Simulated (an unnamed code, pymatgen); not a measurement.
# Simulating diffraction from LaSc2Si2

Wanted: positions, intensities and indices of the lines of LaSc2Si2. The structure is made up (other elements in a known structure type) and was relaxed with DFT (r2SCAN) in that symmetry; it need not be stable.

Library: pymatgen 2026.9.24; kinematic powder neutron diffraction, constant wavelength, bound coherent scattering lengths of natural elements, Lorentz factor 1/(sin² θ cos θ), nuclear scattering alone.

## Run 1: neutrons of λ = 1 Å

Contents of sample.cif:

```cif
data_sample
_cell_length_a 4.37303
_cell_length_b 4.37303
_cell_length_c 11.90085
_cell_angle_alpha 90.0000
_cell_angle_beta 90.0000
_cell_angle_gamma 90.0000
_space_group_name_H-M_alt 'I4/mmm'
_space_group_IT_number 139
loop_
_space_group_symop_operation_xyz
  'x,y,z'
  '-x,-y,-z'
  '-y,x,z'
  'y,-x,-z'
  '-x,-y,z'
  'x,y,-z'
  'y,-x,z'
  '-y,x,-z'
  'x,-y,-z'
  '-x,y,z'
  '-y,-x,-z'
  'y,x,z'
  '-x,y,-z'
  'x,-y,z'
  'y,x,-z'
  '-y,-x,z'
  'x+1/2,y+1/2,z+1/2'
  '-x+1/2,-y+1/2,-z+1/2'
  '-y+1/2,x+1/2,z+1/2'
  'y+1/2,-x+1/2,-z+1/2'
  '-x+1/2,-y+1/2,z+1/2'
  'x+1/2,y+1/2,-z+1/2'
  'y+1/2,-x+1/2,z+1/2'
  '-y+1/2,x+1/2,-z+1/2'
  'x+1/2,-y+1/2,-z+1/2'
  '-x+1/2,y+1/2,z+1/2'
  '-y+1/2,-x+1/2,-z+1/2'
  'y+1/2,x+1/2,z+1/2'
  '-x+1/2,y+1/2,-z+1/2'
  'x+1/2,-y+1/2,z+1/2'
  'y+1/2,x+1/2,-z+1/2'
  '-y+1/2,-x+1/2,z+1/2'
loop_
_atom_site_label
_atom_site_type_symbol
_atom_site_fract_x
_atom_site_fract_y
_atom_site_fract_z
_atom_site_occupancy
  La1 La 0.000000 0.000000 0.000000 1
  Sc1 Sc 0.000000 0.500000 0.250000 1
  Si1 Si 0.000000 0.000000 0.39589 1
```

File run.py:

```python
from pymatgen.analysis.diffraction.neutron import NDCalculator
from pymatgen.io.cif import CifParser

s = CifParser("sample.cif", occupancy_tolerance=1.01).parse_structures(primitive=False)[0]
print(s.composition.formula, "|", len(s), "sites | density %.3f g/cm^3" % s.density)
calc = NDCalculator(wavelength=1)
pat = calc.get_pattern(s, two_theta_range=(0, 45))
print("2theta      d       I   hkl x multiplicity")
for tt, d, i, hkls in zip(pat.x, pat.d_hkls, pat.y, pat.hkls):
    if i >= 0.1:
        print("%7.3f %7.4f %7.2f  " % (tt, d, i) + " ".join("(" + " ".join(map(str, h["hkl"])) + ")x%d" % h["multiplicity"] for h in hkls))
```

```console
$ python run.py
```

```text
La2 Sc4 Si4 | 10 sites | density 4.159 g/cm^3
2theta      d       I   hkl x multiplicity
  9.640  5.9504   19.09  (0 0 2)x2
 13.993  4.1047    0.50  (1 0 1)x8
 18.611  3.0922    3.35  (1 1 0)x4
 19.350  2.9752   15.76  (0 0 4)x2
 19.596  2.9382   12.17  (1 0 3)x8
 20.999  2.7438  100.00  (1 1 2)x8
 26.438  2.1865   44.33  (2 0 0)x4
 26.973  2.1440   27.92  (1 1 4)x8
 27.675  2.0906   13.04  (1 0 5)x8
 28.201  2.0523    9.33  (2 0 2)x8
 29.202  1.9835    5.36  (0 0 6)x2
 30.033  1.9298    0.23  (2 1 1)x16
 32.973  1.7619   22.72  (2 0 4)x8
 33.123  1.7541    8.92  (2 1 3)x16
 34.853  1.6695   22.64  (1 1 6)x8
 36.787  1.5846    2.47  (1 0 7)x8
 37.737  1.5461   22.80  (2 2 0)x4
 38.647  1.5110   14.01  (2 1 5)x16
 39.040  1.4964    5.11  (2 2 2)x8
 39.280  1.4876    8.56  (0 0 8)x2
 39.796  1.4691   12.10  (2 0 6)x8
 42.393  1.3829    1.42  (3 1 0)x8
 42.748  1.3719   14.19  (2 2 4)x8
 42.869  1.3682    2.79  (3 0 3)x8
 43.579  1.3470   51.04  (3 1 2)x16
 43.799  1.3405    3.08  (1 1 8)x8
```

Run time: 1.3 s on 4 threads of Arm Neoverse V1, on a shared host, peak memory 0.18 GiB.

26 lines are printed; the strongest is 112 at 21.00° (d = 2.744 Å).

## Run 2: neutrons of λ = 1 Å

Changes to sample.cif:

```diff
@@ -51,2 +51,4 @@
-  La1 La 0.000000 0.000000 0.000000 1
-  Sc1 Sc 0.000000 0.500000 0.250000 1
+  La1 La 0.000000 0.000000 0.000000 0.6
+  Sc1 Sc 0.000000 0.000000 0.000000 0.4
+  Sc2 Sc 0.000000 0.500000 0.250000 0.8
+  La2 La 0.000000 0.500000 0.250000 0.2
```

```console
$ python run.py
```

```text
La2 Sc4 Si4 | 10 sites | density 4.159 g/cm^3
2theta      d       I   hkl x multiplicity
  9.640  5.9504   11.37  (0 0 2)x2
 13.993  4.1047    1.94  (1 0 1)x8
 18.611  3.0922    1.19  (1 1 0)x4
 19.350  2.9752   15.76  (0 0 4)x2
 19.596  2.9382   15.88  (1 0 3)x8
 20.999  2.7438  100.00  (1 1 2)x8
 26.438  2.1865   44.33  (2 0 0)x4
 26.973  2.1440   20.76  (1 1 4)x8
 27.675  2.0906   15.73  (1 0 5)x8
 28.201  2.0523    5.56  (2 0 2)x8
 29.202  1.9835    3.91  (0 0 6)x2
 30.033  1.9298    0.88  (2 1 1)x16
 32.973  1.7619   22.72  (2 0 4)x8
 33.123  1.7541   11.63  (2 1 3)x16
 34.853  1.6695   22.64  (1 1 6)x8
 36.787  1.5846    3.40  (1 0 7)x8
 37.737  1.5461   22.80  (2 2 0)x4
 38.647  1.5110   16.91  (2 1 5)x16
 39.040  1.4964    3.04  (2 2 2)x8
 39.280  1.4876    8.56  (0 0 8)x2
 39.796  1.4691    8.83  (2 0 6)x8
 40.434  1.4469    0.26  (3 0 1)x8
 42.393  1.3829    0.50  (3 1 0)x8
 42.748  1.3719   14.19  (2 2 4)x8
 42.869  1.3682    3.64  (3 0 3)x8
 43.579  1.3470   51.04  (3 1 2)x16
 43.799  1.3405    1.66  (1 1 8)x8
```

Run time: 1.3 s on 4 threads of Arm Neoverse V1, on a shared host, peak memory 0.18 GiB.

27 lines are printed; the strongest is 112 at 21.00° (d = 2.744 Å), with La on site 1 exchanged with Sc on site 2, x = 0.4.

**Reading.** The cell of run 1 is tetragonal, I4/mmm. All indices obey h+k+l=2n, so the lattice is body-centred (I). The space group sets no further condition on zones or rows. Absences alone leave I4, I-4, I4/m, I422, I4mm, I-4m2, I-42m and I4/mmm; intensities must choose among them.

[Logs are printed without paths, hosts, clocks, repeated set-up lines and the standing remarks that a program may print on its own settings, such as how far it seeks lower states.]

[A formula made up here can match a known compound.]
